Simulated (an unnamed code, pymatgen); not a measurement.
# Powder pattern of MgNiAg

Space group P3m1 (no. 156), a = 2.8931 Å, c = 6.5367 Å.

| site | atom | x | y | z |
| --- | --- | --- | --- | --- |
| 1b | Ag | 1/3 | 2/3 | 0.9856 |
| 1c | Ni | 2/3 | 1/3 | 0.6560 |
| 1a | Mg | 0 | 0 | 0.3517 |

The structure is made up (other elements in a known structure type) and was relaxed with DFT (PBE) in that symmetry; it need not be stable.

Predict the lines for Cu Kα1 X-rays, λ = 1.54056 Å, 0° to 90° (lines of intensity 1 or more), with no thermal factor.

```
2θ (°)   d (Å)      I  hkl
13.535  6.5367   49.1  001
27.263  3.2683   11.4  002
35.810  2.5055   14.7  100
38.446  2.3395  100.0  101
41.406  2.1789   22.6  003
45.583  1.9884   59.2  012
55.874  1.6441    8.7  103
56.245  1.6342    1.4  004
64.349  1.4465   17.7  110
66.101  1.4124    4.4  111
68.494  1.3688   16.3  104
71.228  1.3228    4.1  112
75.886  1.2527    1.5  200
77.521  1.2304   11.5  021
79.459  1.2051   18.1  113
82.370  1.1698    9.7  202
83.301  1.1590    9.0  015
89.989  1.0894    2.0  006
```

The strongest lines are 101 at 38.45°, 012 at 45.58° and 001 at 13.54°. Calculated with pymatgen: kinematic powder X-ray diffraction, neutral independent atoms without anomalous dispersion, Lorentz-polarisation factor of an unpolarised beam without monochromator. In this Laue class inequivalent planes fall at the same angle; a line is named by one strong member, which may differ between radiations.

Give the powder pattern for neutrons of λ = 1.594 Å, 2θ from 10° to 85° (all lines; isotropic B of 0.84 Å² (Ag), 0.93 Å² (Ni) and 0.91 Å² (Mg)).

```
2θ (°)   d (Å)      I  hkl
14.007  6.5367   17.7  001
28.228  3.2683    1.5  002
37.096  2.5055    5.2  100
39.835  2.3395  100.0  101
42.912  2.1789   26.4  003
47.258  1.9884   74.9  012
57.993  1.6441    7.3  013
58.380  1.6342    2.7  004
66.867  1.4465   36.8  110
68.707  1.4124    4.7  111
71.222  1.3688   30.4  104
74.101  1.3228    1.4  112
75.127  1.3073    0.4  005
79.019  1.2527    1.3  200
80.749  1.2304   27.5  021
82.803  1.2051   48.6  113
```

The strongest lines are 101 at 39.84°, 012 at 47.26° and 113 at 82.80°. These are simulated lines (pymatgen; kinematic powder neutron diffraction, constant wavelength, bound coherent scattering lengths of natural elements, Lorentz factor 1/(sin² θ cos θ), nuclear scattering alone). In this Laue class inequivalent planes fall at the same angle; a line is named by one strong member, which may differ between radiations.

Scattering powers: Ag Z = 47, b = 5.922 fm, Ni Z = 28, b = 10.3 fm and Mg Z = 12, b = 5.375 fm.

Wall times of the underlying runs (MgNiAg), all on 4 threads of Arm Neoverse V1, shared host:

| program | run | level | atoms | k-mesh | cutoff | wall time |
| --- | --- | --- | --- | --- | --- | --- |
| pymatgen | X-ray powder pattern | – | – | – | – | 1.6 s |
| pymatgen | neutron powder pattern | – | – | – | – | 1.5 s |
| unnamed code | cell relaxation | PBE, spin-polarised | 3 | 10×10×4 | 420 eV | 32 s |

[Logs are printed without paths, hosts, clocks, repeated set-up lines and the standing remarks that a program may print on its own settings, such as how far it seeks lower states.]

[A formula made up here can match a known compound.]
